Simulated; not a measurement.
# Cl on W(100): change of the work function

Wanted: Δφ(θ) for Cl/W(100), starting from the hollow site.

Main program and level: unnamed code; plane-wave DFT, PBE, built-in PAW.

This is a report of a sequence of runs, with most program output left out.

## Step 1: The starting structure

The cell holds 5 atoms: 5 W. Cell: a = 3.160 Å, b = 3.160 Å, c = 24.320 Å, α = 90.0°, β = 90.0°, γ = 90.0°. Vacuum lies along c.

## Step 2: The clean slab

The bare slab comes first, as the zero from which every change is counted. The two lowest layers are held at bulk places and the upper ones relax. The dipole correction removes the false field that a one-sided slab makes across the periodic vacuum, so each face gets a flat vacuum level of its own.

File input.yaml:

```yaml
crystal:
  lattice:
    - [3.16, 0.0, 0.0]
    - [0.0, 3.16, 0.0]
    - [0.0, 0.0, 24.32]
  atoms:
    - { symbol: W, position: [0.0, 0.0, 0.3700657895] }
    - { symbol: W, position: [0.5, 0.5, 0.4350328947] }
    - { symbol: W, position: [0.0, 0.0, 0.5] }
    - { symbol: W, position: [0.5, 0.5, 0.5649671053] }
    - { symbol: W, position: [0.0, 0.0, 0.6299342105] }
kpoints:
  mp_grid: { grid: [12, 12, 1] }
hamiltonian:
  xc: pbe
scf:
  occupations: { method: fermi_dirac, width: 0.1 }
  convergence: { dr2_threshold: 1.0e-08 }
efield:
  axis: 3
  dipole_correction: true
  ramp_position: 0.97
  ramp_width: 0.06
relax:
  f_tol: 0.02
  max_steps: 60
  constraints: [{ sites: [0, 1] }]
output:
  write_potential: true
  write_density: true
  volumetric_format: npy
```

Command:

```console
dft run input.yaml --threads 4 --pin off --max-ram 16384MiB --backend cpu --events-out ev --progress --plain --runs-dir out
```

Wall time 29 s (4 threads of Arm Neoverse V1, shared host); peak memory 0.63 GiB.

Relaxation path:

```
step  energy less that of the first step (eV)  largest force component (eV/Å)
   1                                   0.0000                          1.5923
   2                                   0.2389                          2.9711
   3                                  -0.1112                          0.2016
   4                                  -0.1130                          0.0101
```

Relaxation step 2 was tried and not accepted.

Forces are held to the 8 operations that the run works with; a distortion that breaks them can't arise in this run.

The atoms that moved most (Å):

```
atom     dx     dy      dz  length
  W5  0.000  0.000  -0.086   0.086
  W4  0.000  0.000   0.064   0.064
```

This step gave:

```yaml
energy_at_zero_smearing: -51918.9390 eV
work_function_upper_face: 4.140 eV
work_function_lower_face: 4.251 eV
dipole_along_the_normal: 0.006111 e·Å
step_between_the_vacuum_levels: -0.1107 eV
```

Running mean over 1.58 Å of the planar mean; the ramp of the sawtooth is left out. The electron's electrostatic potential energy less the Fermi level by z:

z (Å), electron's electrostatic potential energy less the Fermi level (eV) and a bar from the least value:
```
        3        4.3 ##############################
        4        4.3 ##############################
        5        4.2 ##############################
        6        4.2 ##############################
        7        3.4 #############################
        8       -2.6 ##################
        9      -11.3 ####
       10      -12.4 ##
       11      -12.6 #
       12      -12.6 #
       13      -12.0 ##
       14      -13.4 
       15      -13.0 #
       16       -5.2 ##############
       17        2.8 ###########################
       18        4.0 ##############################
       19        4.1 ##############################
       20        4.1 ##############################
       21        4.1 ##############################
```

The relaxation took 4 steps and lowered the energy by 0.11 eV; the largest force on the free atoms ends at 0.010 eV/Å.

The work function of the upper face is 4.14 eV.

## Step 3: The covered slab, k-mesh 4×4×1, coverage 0.111 ML

System of this step: W45Cl (Cl/W(100)). The cell holds 46 atoms: 45 W and 1 Cl. Cell: a = 9.480 Å, b = 9.480 Å, c = 25.784 Å, α = 90.0°, β = 90.0°, γ = 90.0°. Vacuum lies along c.

The clean slab as it ended is repeated in the plane and the adsorbate is set on one face; the cell's size fixes the coverage, and the k-mesh shrinks with it to keep the sampling density about even. Adsorbate and upper layers relax, since the dipole depends on the height.

File input.yaml:

```yaml
crystal:
  lattice:
    - [9.48, 0.0, 0.0]
    - [0.0, 9.48, 0.0]
    - [0.0, 0.0, 25.7838026031]
  atoms:
    - { symbol: W, position: [0.0, 0.0, 0.349056349] }
    - { symbol: W, position: [0.1666666667, 0.1666666667, 0.4103351302] }
    - { symbol: W, position: [0.0, 0.0, 0.4715816652] }
    - { symbol: W, position: [0.1666666667, 0.1666666667, 0.5353665687] }
    - { symbol: W, position: [0.0, 0.0, 0.5908440487] }
    - { symbol: W, position: [0.0, 0.3333333333, 0.349056349] }
    - { symbol: W, position: [0.1666666667, 0.5, 0.4103351302] }
    - { symbol: W, position: [0.0, 0.3333333333, 0.4715816652] }
[... 34 atom lines left out ...]
    - { symbol: W, position: [0.6666666667, 0.6666666667, 0.4715816652] }
    - { symbol: W, position: [0.8333333333, 0.8333333333, 0.5353665687] }
    - { symbol: W, position: [0.6666666667, 0.6666666667, 0.5908440487] }
    - { symbol: Cl, position: [0.1666666667, 0.1666666667, 0.650943651] }
kpoints:
  mp_grid: { grid: [4, 4, 1] }
hamiltonian:
  xc: pbe
scf:
  occupations: { method: fermi_dirac, width: 0.1 }
  convergence: { dr2_threshold: 1.0e-08 }
efield:
  axis: 3
  dipole_correction: true
  ramp_position: 0.97
  ramp_width: 0.06
relax:
  f_tol: 0.02
  max_steps: 60
  constraints:
    - { sites: [0, 1, 5, 6, 10, 11, 15, 16, 20, 21, 25, 26, 30, 31, 35, 36, 40, 41] }
output:
  write_potential: true
  write_density: true
  volumetric_format: npy
```

It took 36 min on 4 threads; peak memory 12 GiB; 2.4 h of CPU time.

This run has no spin polarisation although its electron count is odd.

The steps of the relaxation:

```
step  energy less that of the first step (eV)  largest force component (eV/Å)
   1                                   0.0000                          1.5352
   2                                  -0.3152                          1.5078
   3                                  -0.4314                          0.5651
   4                                  -0.4871                          0.2566
   5                                  -0.5518                          0.2799
   6                                  -0.5794                          0.0948
   7                                  -0.5837                          0.0505
   8                                  -0.5845                          0.0225
   9                                  -0.5846                          0.0037
```

Forces are held to the 8 operations that the run works with; a distortion that breaks them can't arise in this run.

The atoms that moved most (Å):

```
atom      dx      dy     dz  length
 W30   0.233   0.000  0.027   0.234
 W40   0.000   0.233  0.027   0.234
 W15  -0.233   0.000  0.027   0.234
 W35   0.000  -0.233  0.027   0.234
Cl46   0.000   0.000  0.213   0.213
 W25  -0.093  -0.093  0.036   0.136
 W10   0.093  -0.093  0.036   0.136
 W20  -0.093   0.093  0.036   0.136
```

This step gave:

| Quantity | Value |
| --- | --- |
| energy at zero smearing | -468353.0536 eV |
| work function, upper face | 4.143 eV |
| work function, lower face | 4.243 eV |
| dipole along the normal | 0.05004 e·Å |
| step between the vacuum levels | -0.1007 eV |

Running mean over 1.58 Å of the planar mean; the ramp of the sawtooth is left out. Table of electron's electrostatic potential energy less the Fermi level by z:

```
z (Å)  electron's electrostatic potential energy less the Fermi level (eV)
    4                                                                 4.24
    5                                                                 4.23
    6                                                                 4.15
    7                                                                 3.41
    8                                                                -2.57
    9                                                                -11.3
   10                                                                -12.4
   11                                                                -12.7
   12                                                                -12.6
   13                                                                -12.2
   14                                                                -13.1
   15                                                                -12.8
   16                                                                -6.07
   17                                                                 1.69
   18                                                                 3.62
   19                                                                 4.11
   20                                                                 4.14
   21                                                                 4.14
   22                                                                 4.14
```

The relaxation took 9 steps and lowered the energy by 0.58 eV; the largest force on the free atoms ends at 0.0037 eV/Å.

The covered face has 4.14 eV, +0.00 eV against the clean one; the bare back face has moved by -0.01 eV, a measure of how thin the slab is.

## Step 4: Adsorbate added, k-mesh 6×6×1, coverage 0.25 ML

System of this step: W20Cl (Cl/W(100)). The cell holds 21 atoms: 20 W and 1 Cl. Cell: a = 6.320 Å, b = 6.320 Å, c = 25.784 Å, α = 90.0°, β = 90.0°, γ = 90.0°. Vacuum lies along c.

Another coverage, to see how the dipoles act on each other as their distance changes.

File input.yaml:

```yaml
crystal:
  lattice:
    - [6.32, 0.0, 0.0]
    - [0.0, 6.32, 0.0]
    - [0.0, 0.0, 25.7838026031]
  atoms:
    - { symbol: W, position: [0.0, 0.0, 0.349056349] }
    - { symbol: W, position: [0.25, 0.25, 0.4103351302] }
    - { symbol: W, position: [0.0, 0.0, 0.4715816652] }
    - { symbol: W, position: [0.25, 0.25, 0.5353665687] }
    - { symbol: W, position: [0.0, 0.0, 0.5908440487] }
    - { symbol: W, position: [0.0, 0.5, 0.349056349] }
    - { symbol: W, position: [0.25, 0.75, 0.4103351302] }
    - { symbol: W, position: [0.0, 0.5, 0.4715816652] }
    - { symbol: W, position: [0.25, 0.75, 0.5353665687] }
    - { symbol: W, position: [0.0, 0.5, 0.5908440487] }
    - { symbol: W, position: [0.5, 0.0, 0.349056349] }
    - { symbol: W, position: [0.75, 0.25, 0.4103351302] }
    - { symbol: W, position: [0.5, 0.0, 0.4715816652] }
    - { symbol: W, position: [0.75, 0.25, 0.5353665687] }
    - { symbol: W, position: [0.5, 0.0, 0.5908440487] }
    - { symbol: W, position: [0.5, 0.5, 0.349056349] }
    - { symbol: W, position: [0.75, 0.75, 0.4103351302] }
    - { symbol: W, position: [0.5, 0.5, 0.4715816652] }
    - { symbol: W, position: [0.75, 0.75, 0.5353665687] }
    - { symbol: W, position: [0.5, 0.5, 0.5908440487] }
    - { symbol: Cl, position: [0.25, 0.25, 0.650943651] }
kpoints:
  mp_grid: { grid: [6, 6, 1] }
hamiltonian:
  xc: pbe
scf:
  occupations: { method: fermi_dirac, width: 0.1 }
  convergence: { dr2_threshold: 1.0e-08 }
efield:
  axis: 3
  dipole_correction: true
  ramp_position: 0.97
  ramp_width: 0.06
relax:
  f_tol: 0.02
  max_steps: 60
  constraints: [{ sites: [0, 1, 5, 6, 10, 11, 15, 16] }]
output:
  dos: { projected: true, e_range: [-8, 4] }
  write_potential: true
  write_density: true
  volumetric_format: npy
  elf: true
```

Wall time 8 min (4 threads); peak memory 4.2 GiB.

Relaxation path:

```
step  energy less that of the first step (eV)  largest force component (eV/Å)
   1                                   0.0000                          1.5190
   2                                  -0.3074                          1.5394
   3                                  -0.4577                          0.8576
   4                                  -0.4919                          0.2115
   5                                  -0.5009                          0.1196
   6                                  -0.5027                          0.1104
   7                                  -0.5031                          0.0604
   8                                  -0.5033                          0.0036
```

Forces are held to the 8 operations that the run works with; a distortion that breaks them can't arise in this run.

The atoms that moved most (Å):

```
atom      dx      dy      dz  length
Cl21   0.000   0.000   0.271   0.271
 W20  -0.127  -0.127   0.031   0.182
 W10   0.127  -0.127   0.031   0.182
 W15  -0.127   0.127   0.031   0.182
  W5   0.127   0.127   0.031   0.182
  W4   0.000   0.000  -0.141   0.141
 W19   0.000   0.000   0.096   0.096
 W18   0.020   0.020   0.005   0.029
```

Final coordinates:

```cif
data_structure
_symmetry_space_group_name_H-M 'P 1'
_symmetry_Int_Tables_number 1
_cell_length_a 6.3200
_cell_length_b 6.3200
_cell_length_c 25.7838
_cell_angle_alpha 90.000
_cell_angle_beta 90.000
_cell_angle_gamma 90.000
_cell_volume 1029.87
loop_
_atom_site_label
_atom_site_type_symbol
_atom_site_fract_x
_atom_site_fract_y
_atom_site_fract_z
_atom_site_occupancy
W1 W 0.00000 0.00000 0.34906 1
W2 W 0.25000 0.25000 0.41034 1
W3 W 0.99680 0.99680 0.47179 1
W4 W 0.25000 0.25000 0.52990 1
W5 W 0.02008 0.02008 0.59205 1
W6 W 0.00000 0.50000 0.34906 1
W7 W 0.25000 0.75000 0.41034 1
W8 W 0.99680 0.50320 0.47179 1
W9 W 0.25000 0.75000 0.53506 1
W10 W 0.02008 0.47992 0.59205 1
W11 W 0.50000 0.00000 0.34906 1
W12 W 0.75000 0.25000 0.41034 1
W13 W 0.50320 0.99680 0.47179 1
W14 W 0.75000 0.25000 0.53506 1
W15 W 0.47992 0.02008 0.59205 1
W16 W 0.50000 0.50000 0.34906 1
W17 W 0.75000 0.75000 0.41034 1
W18 W 0.50320 0.50320 0.47179 1
W19 W 0.75000 0.75000 0.53907 1
W20 W 0.47992 0.47992 0.59205 1
Cl21 Cl 0.25000 0.25000 0.66146 1
```

Numbers from this step:

| Property | Result |
| --- | --- |
| energy at zero smearing | -208758.2924 eV |
| work function, upper face | 4.184 eV |
| work function, lower face | 4.235 eV |
| dipole along the normal | 0.01118 e·Å |
| step between the vacuum levels | -0.05063 eV |

The density of states has structure finer than the step of the table below, so its rows give means over 0.25 eV, whole bins alone (the curve runs from -8 to 1.98 eV). Peaks (eV: height): -6.080: 40.7, -4.000: 41.1, -3.040: 51.7, -2.380: 39.9, 0.090: 38.6, 1.230: 43.8, 1.710: 41.8.

Density of states against energy, zero at the Fermi level; means over each step:

```
energy (eV)  density of states (states/eV a cell)
      -7.75                                  1.42
      -7.50                                  1.32
      -7.25                                  1.58
      -7.00                                  3.91
      -6.75                                  3.83
      -6.50                                  5.89
      -6.25                                  9.60
      -6.00                                  13.8
      -5.75                                  10.4
      -5.50                                  8.70
      -5.25                                  13.6
      -5.00                                  15.0
      -4.75                                  13.4
      -4.50                                  12.0
      -4.25                                  18.1
      -4.00                                  32.2
      -3.75                                  17.2
      -3.50                                  14.0
      -3.25                                  12.6
      -3.00                                  31.5
      -2.75                                  26.0
      -2.50                                  27.1
      -2.25                                  27.5
      -2.00                                  20.1
      -1.75                                  25.4
      -1.50                                  22.4
      -1.25                                  18.9
      -1.00                                  16.6
      -0.75                                  16.1
      -0.50                                  25.1
      -0.25                                  16.7
       0.00                                  21.2
       0.25                                  16.7
       0.50                                  18.0
       0.75                                  16.4
       1.00                                  16.7
       1.25                                  27.6
       1.50                                  26.7
       1.75                                  28.0
```

Projected DOS per atom over height of the atomic layer and energy from the Fermi level. Layers: W4 W4 W4 W4 W4 Cl from below.

Values in states/eV, 22 rows by 6 columns, each cell a mean:
```
1.48 1.17 1.11 1.13 1.21 0.21
1.83 0.98 1.15 0.91 1.28 0.10
1.15 0.53 0.81 0.37 0.96 0.08
1.41 0.43 0.68 0.36 1.30 0.09
2.04 0.38 0.54 0.30 1.22 0.08
2.00 0.69 0.38 0.70 1.55 0.11
0.97 0.56 0.39 0.62 1.24 0.12
1.17 0.85 0.91 0.84 1.22 0.18
1.23 1.01 1.16 0.97 1.12 0.16
1.54 1.21 1.38 1.19 1.48 0.28
1.12 1.60 1.28 1.63 1.01 0.28
0.59 1.12 0.93 1.14 0.66 0.24
0.54 0.97 0.85 1.08 0.74 0.43
1.22 1.41 1.06 1.18 1.07 0.54
0.44 0.70 0.93 0.67 0.32 0.25
0.30 0.80 1.14 0.84 0.30 0.37
0.25 0.65 0.83 0.64 0.24 0.97
0.17 0.36 0.44 0.44 0.48 4.34
0.10 0.22 0.22 0.24 0.39 2.68
0.10 0.19 0.15 0.19 0.19 0.72
0.03 0.08 0.11 0.09 0.05 0.10
0.02 0.08 0.11 0.09 0.03 0.04
```
Columns: height of the atomic layer (Å) from 9 to 17.1 (not evenly spaced); rows upwards: energy from the Fermi level (eV) from -7.96 to 1.95.

Electrostatic potential energy in the ca plane at fractional y = 0.250, with atoms of W and Cl within 0.2 Å of it. With pseudopotentials it is smooth inside the atoms' cores, unlike the true potential.

Values in eV, 9 rows by 16 columns, each cell a mean:
```
  6   4  -5   1   5  -3  -1   5   7   8   8   9   9   9   9   9
  8  -2 -47 -19   2 -40 -31   6   8   8   9   9   9   9   9   9
  8  -4 -52 -24   1 -45 -36   6   8   9   9   9   9   9   9   9
  7   4 -13  -2   4 -10  -6   5   7   8   8   9   9   9   9   9
  6   5   3   5   5   3   4   3   6   7   8   9   9   9   9   9
  7   2 -26  -7   2 -24 -10   4  -4 -11   7   9   9   9   9   9
  8  -5 -55 -27  -3 -53 -32   5 -25 -41   5   9   9   9   9   9
  8   0 -36 -13   1 -34 -16   4  -9 -19   7   9   9   9   9   9
  6   5   1   4   5   1   3   3   5   6   8   9   9   9   9   9
```
Columns run along c (16.0 Å, from fractional 0.32 to 0.94 of the cell; values clipped at the 3rd and 97th percentile), rows up along a (6.3 Å). Atoms in or near the plane, at fractional coordinates: W at (0.41, 0.25), W at (0.53, 0.25), W at (0.41, 0.75), W at (0.54, 0.75), Cl at (0.66, 0.25).

Valence density in the ca plane at fractional y = 0.250, with atoms of W and Cl within 0.2 Å of it. It is the smooth field of the valence electrons, not physical close to the nuclei.

Ten even steps from '0' (0.0 e/Å³) to '9' (5.0 e/Å³), each cell a mean:
```
00000000000000000000000000000000000000000000
00000011100000111100000000000000000000000000
00000267520000367510000000000000000000000000
00001499930001599820000000000000000000000000
00001499930001599820000000000000000000000000
00000267520000367410000000000000000000000000
00000011100000011100000000000000000000000000
00000000000000000000000000000000000000000000
00000000000000000000000000000000000000000000
00000000000000000000000000000000000000000000
00000134310001244200000122100000000000000000
00000389830002699510001232310000000000000000
00001598940002899610001210310000000000000000
00000389720002699510001232310000000000000000
00000134310001243200000122100000000000000000
00000000000000000000000000000000000000000000
00000000000000000000000000000000000000000000
```
Columns run along c (16.0 Å, from fractional 0.32 to 0.94 of the cell), rows up along a (6.3 Å). Atoms in or near the plane, at fractional coordinates: W at (0.41, 0.25), W at (0.53, 0.25), W at (0.41, 0.75), W at (0.54, 0.75), Cl at (0.66, 0.25).

ELF in the ca plane at fractional y = 0.250, with atoms of W and Cl within 0.2 Å of it. It is the smooth field of the valence electrons, not physical close to the nuclei.

Values, 9 rows by 16 columns, each cell a mean:
```
0.39 0.43 0.25 0.37 0.45 0.27 0.36 0.50 0.28 0.07 0.01 0.00 0.00 0.00 0.00 0.00
0.37 0.32 0.53 0.40 0.33 0.50 0.45 0.42 0.33 0.09 0.01 0.00 0.00 0.00 0.00 0.00
0.37 0.30 0.49 0.40 0.30 0.48 0.45 0.38 0.33 0.10 0.01 0.00 0.00 0.00 0.00 0.00
0.39 0.42 0.29 0.35 0.44 0.29 0.35 0.50 0.30 0.06 0.01 0.00 0.00 0.00 0.00 0.00
0.40 0.45 0.31 0.44 0.45 0.33 0.44 0.43 0.30 0.34 0.13 0.01 0.00 0.00 0.00 0.00
0.39 0.39 0.41 0.35 0.40 0.40 0.38 0.34 0.63 0.82 0.52 0.06 0.00 0.00 0.00 0.00
0.36 0.28 0.43 0.41 0.28 0.43 0.43 0.23 0.67 0.68 0.70 0.11 0.00 0.00 0.00 0.00
0.38 0.36 0.50 0.37 0.37 0.49 0.40 0.31 0.67 0.83 0.58 0.08 0.00 0.00 0.00 0.00
0.40 0.45 0.28 0.41 0.45 0.30 0.42 0.41 0.35 0.48 0.21 0.02 0.00 0.00 0.00 0.00
```
Columns run along c (16.0 Å, from fractional 0.32 to 0.94 of the cell), rows up along a (6.3 Å). Atoms in or near the plane, at fractional coordinates: W at (0.41, 0.25), W at (0.53, 0.25), W at (0.41, 0.75), W at (0.54, 0.75), Cl at (0.66, 0.25).

The relaxation took 8 steps and lowered the energy by 0.50 eV; the largest force on the free atoms ends at 0.0036 eV/Å.

By hand: a sheet of dipoles makes a step −p/(ε₀A) in the electron's potential. With e/ε₀ = 180.95 V·Å, p = 0.01118 e·Å and A = 39.94 Å², that is −180.95 × (0.01118) / 39.94 = -0.051 eV, and the two vacuum levels of the run differ by -0.051 eV.

The covered face has 4.18 eV, +0.04 eV against the clean one; the bare back face has moved by -0.02 eV, a measure of how thin the slab is.

(Part 1 of 2 ends here.)

[Logs are printed without paths, hosts, clocks, repeated set-up lines and the standing remarks that a program may print on its own settings, such as how far it seeks lower states.]

[Hosts, paths, dates, database ids (printed as entryN), source tags and the programs' standing remarks are cut or masked in the printed files.]

[Maps of the electrostatic potential energy from the program leave out the sawtooth potential of an applied field or a dipole correction, so their vacuum need not be flat; planar profiles and work functions include it.]

[The density of states shown here was stored with 400 of the rows of the run's finer table, so its peaks can read low, often by over a quarter, or be missed, and its means over a window can be off by a tenth or more.]
